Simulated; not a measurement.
# O on Ni(100): change of the work function, part 2 of 5

How does O on the hollow site change the work function of Ni(100) as the layer fills?

Plane-wave DFT, PBE, built-in PAW (the session's first sound run).

So far, work function, upper face (eV): step 2 (the clean slab) 4.88.

## (3) Adsorbate added, k-mesh 6×6×1, coverage 0.25 ML

System of this step: Ni16O (O/Ni(100)). The cell holds 17 atoms: 16 Ni and 1 O. Its edges and angles: a = 4.978 Å, b = 4.978 Å, c = 23.951 Å, α = 90.0°, β = 90.0°, γ = 90.0°. Vacuum lies along c.

The clean slab as it ended is repeated in the plane and the adsorbate is set on one face; the cell's size fixes the coverage, and the k-mesh shrinks with it to keep the sampling density about even. Adsorbate and upper layers relax, since the dipole depends on the height.

input.yaml

```yaml
crystal:
  lattice:
    - [4.9780317396, 0.0, 0.0]
    - [0.0, 4.9780317396, 0.0]
    - [0.0, 0.0, 23.9514428134]
  atoms:
    - { symbol: Ni, position: [0.25, 0.25, 0.3757602442], spin: 0.76 }
    - { symbol: Ni, position: [0.0, 0.0, 0.4492422475], spin: 0.69 }
    - { symbol: Ni, position: [0.25, 0.25, 0.5236489954], spin: 0.7 }
    - { symbol: Ni, position: [0.0, 0.0, 0.5943534057], spin: 0.76 }
    - { symbol: Ni, position: [0.25, 0.75, 0.3757602442], spin: 0.76 }
    - { symbol: Ni, position: [0.0, 0.5, 0.4492422475], spin: 0.69 }
    - { symbol: Ni, position: [0.25, 0.75, 0.5236489954], spin: 0.7 }
    - { symbol: Ni, position: [0.0, 0.5, 0.5943534057], spin: 0.76 }
    - { symbol: Ni, position: [0.75, 0.25, 0.3757602442], spin: 0.76 }
    - { symbol: Ni, position: [0.5, 0.0, 0.4492422475], spin: 0.69 }
    - { symbol: Ni, position: [0.75, 0.25, 0.5236489954], spin: 0.7 }
    - { symbol: Ni, position: [0.5, 0.0, 0.5943534057], spin: 0.76 }
    - { symbol: Ni, position: [0.75, 0.75, 0.3757602442], spin: 0.76 }
    - { symbol: Ni, position: [0.5, 0.5, 0.4492422475], spin: 0.69 }
    - { symbol: Ni, position: [0.75, 0.75, 0.5236489954], spin: 0.7 }
    - { symbol: Ni, position: [0.5, 0.5, 0.5943534057], spin: 0.76 }
    - { symbol: O, position: [0.25, 0.25, 0.6242397558] }
magnetization:
  spin_polarized: true
kpoints:
  mp_grid: { grid: [6, 6, 1] }
hamiltonian:
  xc: pbe
scf:
  occupations: { method: fermi_dirac, width: 0.1 }
  convergence: { dr2_threshold: 1.0e-08 }
efield:
  axis: 3
  dipole_correction: true
  ramp_position: 0.97
  ramp_width: 0.06
relax:
  f_tol: 0.02
  max_steps: 60
  constraints: [{ sites: [0, 1, 4, 5, 8, 9, 12, 13] }]
output:
  bader: true
  dos: { projected: true, e_range: [-8, 4] }
  write_potential: true
  write_density: true
  volumetric_format: npy
  elf: true
```

On the command line:

```console
$ dft run input.yaml --threads 4 --pin off --max-ram 12288MiB --backend cpu --events-out ev --progress --plain --runs-dir out
```

Numbers of over 12 decimals in the logs are rounded to 6 here.

What it wrote:

```text
[...]
Crystal: 17 atoms, lattice volume = 593.536 Å³
Basis set: ecut = 420 eV, 11629 PW (Γ), exchange–correlation on 72×72×324 points (8 copies of the dense FFT grid, shifted against one another)
Bands: 184, of which v1, the nominal top of the filled ones, is band 147 counted from 1 (146 counted from 0)
Symmetry: 8 space group operations
k-points: 10 of 36
[...]
Starting moments: Σ|m| = 11.64 μB on 16 of 17 sites
[...]
SCF iter   1: F=—  HF=-93980.904825 eV  |F-HF|=—  |Δ(HF+E_count)|=         —  Δρ=2.78e-2 (↑1.79e-2 ↓2.78e-2)  dr2=1.63e1  dr2_m=1.09e0  M=12.481 μB ∫|m|=13.004 μB  β_m=1.00  ethr=3.10e-3  p=-0.000 e·Å  D=-1.58e-6 V/Å  ΔV_dip=0.00 eV  dr2_dipole=1.62e-2  V_vac-E_F(+/−)=7.11/7.11 eV  ⟨swp⟩=10.7  Hψ=18992  notcnv=0  defer=218
[...]
SCF iter  19: F=-93996.369199 eV  HF=-93996.369199 eV  |F-HF|=1.46e-9  |Δ(HF+E_count)|=  4.95e-10  Δρ=5.78e-7 (↑2.08e-7 ↓5.78e-7)  dr2=4.27e-9  dr2_m=2.23e-10  M=10.749 μB ∫|m|=12.070 μB  ethr=1.19e-12  p=-0.015 e·Å  D=-4.47e-3 V/Å  ΔV_dip=0.11 eV  dr2_dipole=4.10e-10  V_vac-E_F(+/−)=5.00/4.89 eV  ⟨swp⟩=14.4  Hψ=29551  notcnv=0
SCF 1 converged in 19 iterations: F = -93996.369199 eV  dr2 = 4.27e-9
[...]
relax step   1: F+E_penalty+E_count = -93996.36919896 eV  Δ(F+E_penalty+E_count) = +0.000e0 eV  max|allowed force component| = 1.314e0 eV/Å  Δτ_max = 0.0000 Å  (19 SCF iters, accepted)
[...]
SCF iter  13: F=-93996.464990 eV  HF=-93996.464990 eV  |F-HF|=1.54e-9  |Δ(HF+E_count)|=   1.76e-8  Δρ=5.74e-7 (↑3.01e-7 ↓5.74e-7)  dr2=4.78e-9  dr2_m=6.86e-10  M=10.791 μB ∫|m|=12.120 μB  ethr=1.00e-12  p=-0.022 e·Å  D=-6.58e-3 V/Å  ΔV_dip=0.16 eV  dr2_dipole=8.50e-10  V_vac-E_F(+/−)=5.05/4.89 eV  ⟨swp⟩=10.7  Hψ=26029  notcnv=0
SCF 2 converged in 13 iterations: F = -93996.464990 eV  dr2 = 4.78e-9
relax step   2: F+E_penalty+E_count = -93996.46498984 eV  Δ(F+E_penalty+E_count) = -9.579e-2 eV  max|allowed force component| = 9.023e-1 eV/Å  Δτ_max = 0.0542 Å  (13 SCF iters, accepted)
SCF iter   1: F=—  HF=-93996.568114 eV  |F-HF|=—  |Δ(HF+E_count)|=         —  Δρ=3.31e-3 (↑3.12e-3 ↓3.31e-3)  dr2=2.23e-1  dr2_m=1.26e-2  M=10.838 μB ∫|m|=12.186 μB  β_m=1.00  ethr=9.74e-4  p=-0.022 e·Å  D=-6.58e-3 V/Å  ΔV_dip=0.16 eV  dr2_dipole=5.13e-2  V_vac-E_F(+/−)=5.09/4.93 eV  ⟨swp⟩=4.5  Hψ=9227  notcnv=0  defer=350
[...]
SCF iter  16: F=-93996.552522 eV  HF=-93996.552522 eV  |F-HF|=2.27e-9  |Δ(HF+E_count)|=  6.26e-10  Δρ=4.48e-7 (↑1.73e-7 ↓4.48e-7)  dr2=2.12e-9  dr2_m=1.67e-10  M=10.883 μB ∫|m|=12.229 μB  ethr=2.14e-12  p=-0.042 e·Å  D=-1.27e-2 V/Å  ΔV_dip=0.30 eV  dr2_dipole=1.96e-12  V_vac-E_F(+/−)=5.20/4.89 eV  ⟨swp⟩=13.2  Hψ=22366  notcnv=0
SCF 3 converged in 16 iterations: F = -93996.552522 eV  dr2 = 2.12e-9
relax step   3: F+E_penalty+E_count = -93996.55252217 eV  Δ(F+E_penalty+E_count) = -8.753e-2 eV  max|allowed force component| = 4.813e-2 eV/Å  Δτ_max = 0.1295 Å  (16 SCF iters, accepted)
SCF iter   1: F=—  HF=-93996.552598 eV  |F-HF|=—  |Δ(HF+E_count)|=         —  Δρ=1.82e-4 (↑1.43e-4 ↓1.82e-4)  dr2=3.51e-4  dr2_m=6.23e-5  M=10.888 μB ∫|m|=12.234 μB  β_m=1.00  ethr=1.78e-6  p=-0.042 e·Å  D=-1.27e-2 V/Å  ΔV_dip=0.30 eV  dr2_dipole=1.84e-5  V_vac-E_F(+/−)=5.20/4.89 eV  ⟨swp⟩=2.9  Hψ=6617  notcnv=0  defer=249
[...]
SCF iter  12: F=-93996.552921 eV  HF=-93996.552921 eV  |F-HF|=1.02e-8  |Δ(HF+E_count)|=  2.91e-10  Δρ=6.57e-7 (↑1.23e-7 ↓6.57e-7)  dr2=8.22e-9  dr2_m=4.75e-10  M=10.890 μB ∫|m|=12.238 μB  ethr=1.00e-12  p=-0.042 e·Å  D=-1.29e-2 V/Å  ΔV_dip=0.31 eV  dr2_dipole=1.87e-9  V_vac-E_F(+/−)=5.20/4.89 eV  ⟨swp⟩=9.2  Hψ=23192  notcnv=0
SCF 4 converged in 12 iterations: F = -93996.552921 eV  dr2 = 8.22e-9
relax step   4: F+E_penalty+E_count = -93996.55292144 eV  Δ(F+E_penalty+E_count) = -3.993e-4 eV  max|allowed force component| = 1.213e-2 eV/Å  Δτ_max = 0.0045 Å  (12 SCF iters, accepted)
NSCF: frozen V_eff on 10 k-points
[...]
SCF converged after 12 iterations
Magnetization: 10.8902 μB (152.4451 up, 141.5549 down)
Absolute magnetization: 12.2484 μB (∫|ρ↑−ρ↓|, with the PAW one-centre terms)
[...]
Per-site moments (μB) at R_I (Å): [(0.789178, 1.026719), (0.705451, 1.008100), (0.800719, 1.008100), (0.627137, 0.802698), (0.744837, 1.026719), (0.705451, 1.008100), (0.748578, 1.026883), (0.627137, 0.802698), (0.744837, 1.026719), (0.705451, 1.008100), (0.748578, 1.026883), (0.627137, 0.802698), (0.773810, 1.026719), (0.705451, 1.008100), (0.587351, 1.012385), (0.627137, 0.802698), (0.132883, 0.802698)]
Free energy (F): -93996.552921 eV
[...]
Internal energy: -93995.607099 eV  (E = F + TS)
E sigma→0 (E₀):  -93996.080010 eV
Entropy (-TS):   -0.945822 eV (-55.637 meV/atom)
Fermi energy:    1.981850 eV
Dipole field:    D = -0.012826 V/Å  (p = -0.042071 e·Å, saw-weighted, corrected)
Work function:   Φ+ = 5.1985 eV   Φ− = 4.8913 eV
[...]
--- Forces (eV/Å), atoms counted from 1 ---
  atom   1  Ni     0.00000000     0.00000000     0.30286716
  atom   2  Ni    -0.09748309    -0.09748309    -0.32323000
  atom   3  Ni     0.00000000     0.00000000     0.00453026
  atom   4  Ni     0.00775091     0.00775091    -0.00882663
  atom   5  Ni     0.00000000     0.00000000     0.33393401
  atom   6  Ni    -0.09748309     0.09748309    -0.32323000
  atom   7  Ni     0.00000000     0.00000000     0.01212703
  atom   8  Ni     0.00775091    -0.00775091    -0.00882663
  atom   9  Ni    -0.00000000     0.00000000     0.33393401
  atom  10  Ni     0.09748309    -0.09748309    -0.32323000
  atom  11  Ni     0.00000000     0.00000000     0.01212703
  atom  12  Ni    -0.00775091     0.00775091    -0.00882663
  atom  13  Ni    -0.00000000     0.00000000     0.31160655
  atom  14  Ni     0.09748309     0.09748309    -0.32323000
  atom  15  Ni    -0.00000000     0.00000000     0.01051603
  atom  16  Ni    -0.00775091    -0.00775091    -0.00882663
  atom  17  O      0.00000000     0.00000000     0.00653177
  max |Σ_I F_I| component: 5.27e-5 eV/Å
--- Band table (eV; the first three rows and the last of 20) ---
  k-point 0 ↑: bands = [... 143 lower, 1.3994, 1.4038, 1.4910, 1.5215, 1.6348, 1.6638, 1.6638, 1.7941, ... 33 higher]
  k-point 1 ↑: bands = [... 143 lower, 1.3512, 1.3527, 1.3858, 1.4180, 1.5092, 1.5290, 1.6620, 1.7865, ... 33 higher]
  k-point 2 ↑: bands = [... 143 lower, 1.3188, 1.3255, 1.3576, 1.3965, 1.4000, 1.4202, 1.4439, 1.5455, ... 33 higher]
  k-point 9 ↓: bands = [... 143 lower, 1.7658, 1.8337, 1.9852, 1.9852, 2.2159, 2.2435, 2.2885, 2.2885, ... 33 higher]
--- Relaxed structure (4 steps of the walk, 4 accepted, 0 SCFs on fresh bases) ---
  F+E_penalty+E_count = -93996.55292144 eV   max|allowed force component| = 1.213e-2 eV/Å
  atoms:
    - { symbol: Ni, position: [0.25, 0.25, 0.3757602442] }
    - { symbol: Ni, position: [0.0, 0.0, 0.4492422475] }
    - { symbol: Ni, position: [0.25, 0.25, 0.520034] }
    - { symbol: Ni, position: [0.00101229, 0.00101229, 0.596752] }
    - { symbol: Ni, position: [0.25, 0.750000, 0.3757602442] }
    - { symbol: Ni, position: [0.0, 0.5, 0.4492422475] }
    - { symbol: Ni, position: [0.25, 0.750000, 0.523248] }
    - { symbol: Ni, position: [0.00101229, 0.498988, 0.596752] }
    - { symbol: Ni, position: [0.750000, 0.25, 0.3757602442] }
    - { symbol: Ni, position: [0.5, 0.0, 0.4492422475] }
    - { symbol: Ni, position: [0.750000, 0.25, 0.523248] }
    - { symbol: Ni, position: [0.498988, 0.00101229, 0.596752] }
    - { symbol: Ni, position: [0.750000, 0.750000, 0.3757602442] }
    - { symbol: Ni, position: [0.5, 0.5, 0.4492422475] }
    - { symbol: Ni, position: [0.750000, 0.750000, 0.525644] }
    - { symbol: Ni, position: [0.498988, 0.498988, 0.596752] }
    - { symbol: O, position: [0.25, 0.25, 0.632034] }
--- Bader charges: 17 sites ---
  site symbol  charge [e]  shift [e]    m [muB]
     0     Ni     -0.0134     0.0000     0.7542
     1     Ni      0.0173     0.0001     0.6646
     2     Ni      0.0673     0.0002     0.7607
     3     Ni      0.2124     0.0017     0.6140
     4     Ni     -0.0158     0.0001     0.7056
     5     Ni      0.0173     0.0001     0.6646
     6     Ni      0.0282     0.0003     0.7101
     7     Ni      0.2124     0.0017     0.6140
     8     Ni     -0.0158     0.0001     0.7056
     9     Ni      0.0173     0.0001     0.6646
    10     Ni      0.0282     0.0003     0.7101
    11     Ni      0.2124     0.0017     0.6140
    12     Ni     -0.0201     0.0001     0.7372
    13     Ni      0.0173     0.0001     0.6646
    14     Ni     -0.0331     0.0003     0.5542
    15     Ni      0.2124     0.0017     0.6140
    16      O     -0.9445     0.0065     0.1381
  estimated error of the sums over rays = 4.7e-4 e
```

Wall time 9 min (4 threads of Arm Neoverse V1, shared host); peak memory 3.6 GiB.

Relaxation path:

```csv
step,energy less that of the first step (eV),largest force component (eV/Å)
1,0.0000,1.3138
2,-0.0958,0.9023
3,-0.1833,0.0481
4,-0.1837,0.0121
```

The run keeps the 8 symmetry operations that it works with, so distortions that break them were not tested.

The atoms that moved most (Å):

```csv
atom,dx,dy,dz,length
O17,0.000,0.000,0.187,0.187
Ni3,0.000,0.000,-0.087,0.087
Ni4,0.005,0.005,0.057,0.058
Ni8,0.005,-0.005,0.057,0.058
Ni12,-0.005,0.005,0.057,0.058
Ni16,-0.005,-0.005,0.057,0.058
Ni15,0.000,0.000,0.048,0.048
Ni11,0.000,0.000,-0.010,0.010
```

Final coordinates:

```
Ni O
1.0
     4.97803    0.00000    0.00000
     0.00000    4.97803    0.00000
     0.00000    0.00000   23.95144
Ni O
16 1
Cartesian
  1.2445 1.2445 9.0000
  0.0000 0.0000 10.7600
  1.2445 1.2445 12.4556
  0.0050 0.0050 14.2931
  1.2445 3.7335 9.0000
  0.0000 2.4890 10.7600
  1.2445 3.7335 12.5325
  0.0050 2.4840 14.2931
  3.7335 1.2445 9.0000
  2.4890 0.0000 10.7600
  3.7335 1.2445 12.5325
  2.4840 0.0050 14.2931
  3.7335 3.7335 9.0000
  2.4890 2.4890 10.7600
  3.7335 3.7335 12.5899
  2.4840 2.4840 14.2931
  1.2445 1.2445 15.1381
```

This step gave:

```yaml
energy_at_zero_smearing: -93996.0800 eV
total_moment: 10.89 μB
work_function_upper_face: 5.199 eV
work_function_lower_face: 4.891 eV
dipole_along_the_normal: -0.04207 e·Å
step_between_the_vacuum_levels: 0.3072 eV
```

Running mean over 1.76 Å of the planar mean; the ramp of the sawtooth is left out. Electron's electrostatic potential energy less the Fermi level against z:

```csv
z (Å),electron's electrostatic potential energy less the Fermi level (eV)
3.0,4.89
3.5,4.89
4.0,4.89
4.5,4.89
5.0,4.89
5.5,4.88
6.0,4.85
6.5,4.75
7.0,4.39
7.5,2.94
8.0,-1.70
8.5,-7.37
9.0,-9.86
9.5,-10.2
10.0,-10.3
10.5,-10.3
11.0,-10.4
11.5,-10.3
12.0,-10.3
12.5,-10.3
13.0,-10.3
13.5,-10.3
14.0,-10.6
14.5,-10.5
15.0,-6.65
15.5,-0.587
16.0,3.30
16.5,4.76
17.0,5.12
17.5,5.18
18.0,5.19
18.5,5.20
19.0,5.20
19.5,5.20
20.0,5.20
20.5,5.20
```

The density of states has structure finer than the step of the table below, so its rows give means over 0.25 eV, whole bins alone (the curve runs from -8 to 1.98 eV). Peaks (eV: height): total -2.170: 65.5, -1.560: 63.5, -1.290: 63.9, -1.020: 70.6, -0.930: 61.9, -0.780: 66.8, -0.630: 73.8; up -2.530: 24.2, -2.170: 50.2, -1.950: 48.5, -1.680: 33.6, -1.110: 32.2, -0.780: 42.3, -0.630: 51.0; down -2.440: 29.2, -1.770: 31.2, -1.560: 42.5, -1.290: 39.6, -1.020: 39.6, -0.120: 34.9, 0.210: 32.3.

Table of density of states by energy, zero at the Fermi level; means over each step; values in states/eV a cell:

```csv
energy (eV),total,up,down
-7.75,1.19,0.599,0.586
-7.50,1.20,0.619,0.585
-7.25,1.32,0.687,0.638
-7.00,1.20,0.612,0.591
-6.75,2.07,1.17,0.897
-6.50,5.13,2.72,2.41
-6.25,5.16,3.83,1.33
-6.00,7.70,3.83,3.88
-5.75,4.74,1.40,3.35
-5.50,5.19,3.12,2.07
-5.25,3.67,1.57,2.11
-5.00,5.82,3.29,2.53
-4.75,5.89,3.29,2.60
-4.50,8.51,5.46,3.05
-4.25,11.1,7.45,3.67
-4.00,15.9,9.70,6.19
-3.75,23.3,16.9,6.40
-3.50,21.8,15.0,6.75
-3.25,26.1,10.1,16.0
-3.00,30.0,16.8,13.2
-2.75,23.5,14.4,9.07
-2.50,33.2,18.0,15.2
-2.25,45.1,29.7,15.4
-2.00,33.9,20.3,13.6
-1.75,40.2,21.2,19.0
-1.50,45.4,21.9,23.5
-1.25,48.7,27.2,21.5
-1.00,52.2,28.7,23.5
-0.75,58.3,35.6,22.7
-0.50,40.3,16.0,24.3
-0.25,31.4,5.93,25.5
0.00,28.3,3.70,24.6
0.25,25.1,2.29,22.8
0.50,10.9,2.49,8.43
0.75,5.77,2.48,3.29
1.00,6.77,3.38,3.39
1.25,5.09,2.48,2.61
1.50,6.60,3.02,3.59
1.75,5.19,1.90,3.30
```

Projected DOS per atom over height of the atomic layer and energy from the Fermi level. Layers: Ni4 Ni4 Ni4 Ni4 O from below.

Values in states/eV, 22 rows by 5 columns, each cell a mean:
```
0.24 0.29 0.23 0.26 0.19
0.26 0.30 0.25 0.30 0.23
0.32 0.29 0.29 0.42 0.33
1.12 1.03 1.02 0.93 0.47
2.08 1.58 1.69 1.79 0.47
2.96 2.24 2.34 2.85 0.48
4.08 2.72 2.55 3.57 0.27
3.23 2.53 2.56 3.08 0.25
2.59 1.85 1.94 2.50 0.23
2.35 2.59 2.48 2.31 0.31
1.45 1.74 1.77 1.47 0.26
1.15 1.97 2.12 1.21 0.30
0.90 1.82 1.72 0.84 0.27
0.53 1.16 1.02 0.46 0.27
0.32 0.60 0.55 0.25 0.48
0.19 0.27 0.35 0.20 1.06
0.14 0.26 0.22 0.17 1.29
0.11 0.19 0.20 0.51 3.70
0.12 0.18 0.18 0.29 1.25
0.04 0.11 0.13 0.08 0.23
0.03 0.10 0.12 0.05 0.09
0.03 0.11 0.11 0.03 0.03
```
Columns: height of the atomic layer (Å) from 9 to 15.1 (not evenly spaced); rows upwards: energy from the Fermi level (eV) from -7.96 to 1.95.

Projected DOS per atom, spin up over height of the atomic layer and energy from the Fermi level. Layers: Ni4 Ni4 Ni4 Ni4 O from below.

Values in states/eV, 22 rows by 5 columns, each cell a mean:
```
0.10 0.11 0.09 0.12 0.09
0.11 0.16 0.11 0.12 0.09
0.15 0.13 0.14 0.16 0.14
0.13 0.12 0.11 0.14 0.13
0.21 0.20 0.21 0.34 0.30
1.15 1.10 1.15 1.15 0.35
2.32 1.57 1.53 1.96 0.16
1.75 1.29 1.24 1.69 0.11
1.73 0.84 0.92 1.51 0.15
1.44 1.58 1.53 1.33 0.13
0.97 1.05 1.00 0.91 0.14
0.64 0.82 0.98 0.70 0.14
0.64 1.28 1.25 0.58 0.16
0.31 0.74 0.66 0.28 0.10
0.20 0.41 0.36 0.15 0.18
0.11 0.17 0.21 0.11 0.46
0.07 0.13 0.12 0.09 0.60
0.05 0.09 0.10 0.25 1.81
0.06 0.09 0.09 0.17 0.80
0.02 0.06 0.07 0.05 0.15
0.01 0.05 0.06 0.03 0.05
0.01 0.05 0.06 0.01 0.02
```
Columns: height of the atomic layer (Å) from 9 to 15.1 (not evenly spaced); rows upwards: energy from the Fermi level (eV) from -7.96 to 1.95.

Projected DOS per atom, spin down over height of the atomic layer and energy from the Fermi level. Layers: Ni4 Ni4 Ni4 Ni4 O from below.

Values in states/eV, 22 rows by 5 columns, each cell a mean:
```
0.13 0.18 0.13 0.14 0.10
0.14 0.14 0.14 0.18 0.14
0.18 0.16 0.15 0.25 0.19
0.98 0.91 0.91 0.79 0.34
1.87 1.38 1.49 1.45 0.17
1.81 1.14 1.19 1.70 0.12
1.76 1.14 1.02 1.61 0.10
1.48 1.24 1.32 1.39 0.14
0.86 1.00 1.02 1.00 0.08
0.91 1.01 0.95 0.98 0.18
0.48 0.69 0.76 0.56 0.12
0.51 1.15 1.14 0.51 0.16
0.27 0.54 0.47 0.25 0.11
0.21 0.42 0.36 0.17 0.17
0.12 0.18 0.19 0.10 0.30
0.08 0.10 0.15 0.09 0.60
0.07 0.12 0.09 0.09 0.69
0.06 0.10 0.10 0.26 1.90
0.06 0.09 0.09 0.12 0.44
0.02 0.05 0.06 0.03 0.08
0.01 0.05 0.06 0.02 0.04
0.01 0.05 0.06 0.01 0.02
```
Columns: height of the atomic layer (Å) from 9 to 15.1 (not evenly spaced); rows upwards: energy from the Fermi level (eV) from -7.96 to 1.95.

Site moment by atom:

```csv
atom,site moment (μB)
Ni1,0.789
Ni2,0.705
Ni3,0.801
Ni4,0.627
Ni5,0.745
Ni6,0.705
Ni7,0.749
Ni8,0.627
Ni9,0.745
Ni10,0.705
Ni11,0.749
Ni12,0.627
Ni13,0.774
Ni14,0.705
Ni15,0.587
Ni16,0.627
O17,0.133
```

Spin density in the ca plane at fractional y = 0.250, with atoms of Ni and O within 0.2 Å of it.

Ten even steps from '0' (0.0 e/Å³) to '9' (2.5 e/Å³), each cell a mean:
```
00000000000000000000000000000000000000000000
00000000000000001000000000000000000000000000
00000165000000027300000000000000000000000000
00000154000000026300000000000000000000000000
00000010000000001000000000000000000000000000
00000000000000000000000000000000000000000000
00000000000000000000000000000000000000000000
00000000000000000000000000000000000000000000
00000032000000013100000000000000000000000000
00000176100000049300000000000000000000000000
00000032000000013100000000000000000000000000
00000000000000000000000000000000000000000000
00000000000000000000000000000000000000000000
```
Columns run along c (16.0 Å, from fractional 0.28 to 0.95 of the cell), rows up along a (5.0 Å). Atoms in or near the plane, at fractional coordinates: Ni at (0.38, 0.25), Ni at (0.52, 0.25), Ni at (0.38, 0.75), Ni at (0.52, 0.75), O at (0.63, 0.25).

ELF in the ca plane at fractional y = 0.250, with atoms of Ni and O within 0.2 Å of it. It is the smooth field of the valence electrons, not physical close to the nuclei.

Ten even steps from '0' (0.00) to '9' (0.86), each cell a mean:
```
00122222233223322223322110000000000000000000
00111233222222223322332210000000000000000000
00112366322222246532332211000000000000000000
00112365322222246522332211000000000000000000
00111233222222223322332210000000000000000000
00122222233223322223222110000000000000000000
00122222333223322233222332100000000000000000
00111222223233222222225787420000000000000000
00111354322222235321148899741000000000000000
00112476322222357521158579851000000000000000
00111344322222235321148899741000000000000000
00111222223233222222225787420000000000000000
00122222333223322233222232100000000000000000
```
Columns run along c (16.0 Å, from fractional 0.28 to 0.95 of the cell), rows up along a (5.0 Å). Atoms in or near the plane, at fractional coordinates: Ni at (0.38, 0.25), Ni at (0.52, 0.25), Ni at (0.38, 0.75), Ni at (0.52, 0.75), O at (0.63, 0.25).

Electrostatic potential energy in the ca plane at fractional y = 0.250, with atoms of Ni and O within 0.2 Å of it. With pseudopotentials it is smooth inside the atoms' cores, unlike the true potential.

Ten even steps from '0' (-57 eV) to '9' (7 eV), each cell a mean:
```
99999888899999987899989999999999999999999999
99998522689999842379999999999999999999999999
99997200379999610048999999999999999999999999
99997200379999610048999999999999999999999999
99998523689999842379999999999999999999999999
99999878899999987889989999999999999999999999
99999988999899988899988999999999999999999999
99999755799999865689998789999999999999999999
99998300489998610268995347999999999999999999
99997100279998400058983016999999999999999999
99998300489998610268995347999999999999999999
99999756799999865689998889999999999999999999
99999988999899998999988999999999999999999999
```
Columns run along c (16.0 Å, from fractional 0.28 to 0.95 of the cell; values clipped at the 3rd and 97th percentile), rows up along a (5.0 Å). Atoms in or near the plane, at fractional coordinates: Ni at (0.38, 0.25), Ni at (0.52, 0.25), Ni at (0.38, 0.75), Ni at (0.52, 0.75), O at (0.63, 0.25).

The relaxation took 4 steps and lowered the energy by 0.18 eV; the largest force on the free atoms ends at 0.012 eV/Å.

By hand: a sheet of dipoles makes a step −p/(ε₀A) in the electron's potential. With e/ε₀ = 180.95 V·Å, p = -0.04207 e·Å and A = 24.78 Å², that is −180.95 × (-0.04207) / 24.78 = +0.307 eV, and the two vacuum levels of the run differ by +0.307 eV.

The covered face has 5.20 eV, +0.32 eV against the clean one; the bare back face has moved by +0.01 eV, a measure of how thin the slab is.

(Part 2 of 5 ends here.)

[Logs are printed without paths, hosts, clocks, repeated set-up lines and the standing remarks that a program may print on its own settings, such as how far it seeks lower states.]

[Hosts, paths, dates, database ids (printed as entryN), source tags and the programs' standing remarks are cut or masked in the printed files.]

[Maps of the electrostatic potential energy from the program leave out the sawtooth potential of an applied field or a dipole correction, so their vacuum need not be flat; planar profiles and work functions include it.]

[The density of states shown here was stored with 400 of the rows of the run's finer table, so its peaks can read low, often by over a quarter, or be missed, and its means over a window can be off by a tenth or more.]
